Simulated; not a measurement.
Records of electronic-structure calculations.

**Stack of 2H-CrTe2 under F-SiSi-F chair, unshifted in a perpendicular field**

The cell holds 7 atoms: 2 Te, 1 Cr, 2 F and 2 Si. Its edges and angles: a = 3.667 Å, b = 3.667 Å, c = 28.051 Å, α = 90.0°, β = 90.0°, γ = 120.0°. Regions: layer 1: 2H-CrTe2, 3 atoms (2 Te and 1 Cr); layer 2: F-SiSi-F chair, 4 atoms (2 F and 2 Si). Vacuum lies along c.

```xyz
7
Lattice="3.6666 0.0000 0.0000 -1.8333 3.1754 0.0000 0.0000 0.0000 28.0513" Properties=species:S:1:pos:R:3
Te    0.0000    2.1169    9.0000
Cr    0.0000    0.0000   10.6463
Te    0.0000    2.1169   12.2794
F     1.8333    1.0585   14.9815
Si    1.8333    1.0585   16.6141
Si    0.0000    2.1169   17.4316
F     0.0000    2.1169   19.0513
```

* method: plane-wave DFT, PBE-D3(BJ), built-in PAW (and 4 further levels or steps)
* program: unnamed code
* settings of one run: cutoff 420 eV, 18×18×1 k-mesh, smearing width 0.05 eV, 2 layers, stack of 2H-CrTe2 under F-SiSi-F chair, unshifted, PAW set soft 2
* cost: 13 runs, 8.9 min in all on 4 threads of Intel Xeon Platinum 8375C at 2.90GHz (Ice Lake), shared host (the runs of this entry)
* notes: The program’s warnings: xc potential rough in thin density. Semilocal functionals give gaps that are too small, and excitons are not included. The main runs have no spin polarisation; a magnetic state could lie lower and would change these results. The field series itself is without spin-orbit coupling.
* gap without field: 0.204 eV
* ionisation energy, upper face: 6.14 eV
* electron affinity, upper face: 5.94 eV
* step between the vacuum levels: 1.16 eV
* equivalent conductor thickness, atoms held: 11.0 Å
* equivalent conductor thickness, atoms relaxed: 11.1 Å
* largest split over 2k that stays linear in k at 0.1 V/Å: 0.243 eV Å

The induced dipole equals that of a perfect conductor 10.96 Å thick, while the outer atoms lie 10.05 Å apart; an out-of-plane ε follows only once a thickness t is chosen, by 1 − 1/ε = 10.96 Å / t. The two faces differ: the vacuum level above lies 1.16 eV higher than the one below.

[Logs are printed without paths, hosts, clocks, repeated set-up lines and the standing remarks that a program may print on its own settings, such as how far it seeks lower states.]

[Hosts, paths, dates, database ids (printed as entryN), source tags and the programs' standing remarks are cut or masked in the printed files.]

[Maps of the electrostatic potential energy from the program leave out the sawtooth potential of an applied field or a dipole correction, so their vacuum need not be flat; planar profiles and work functions include it.]
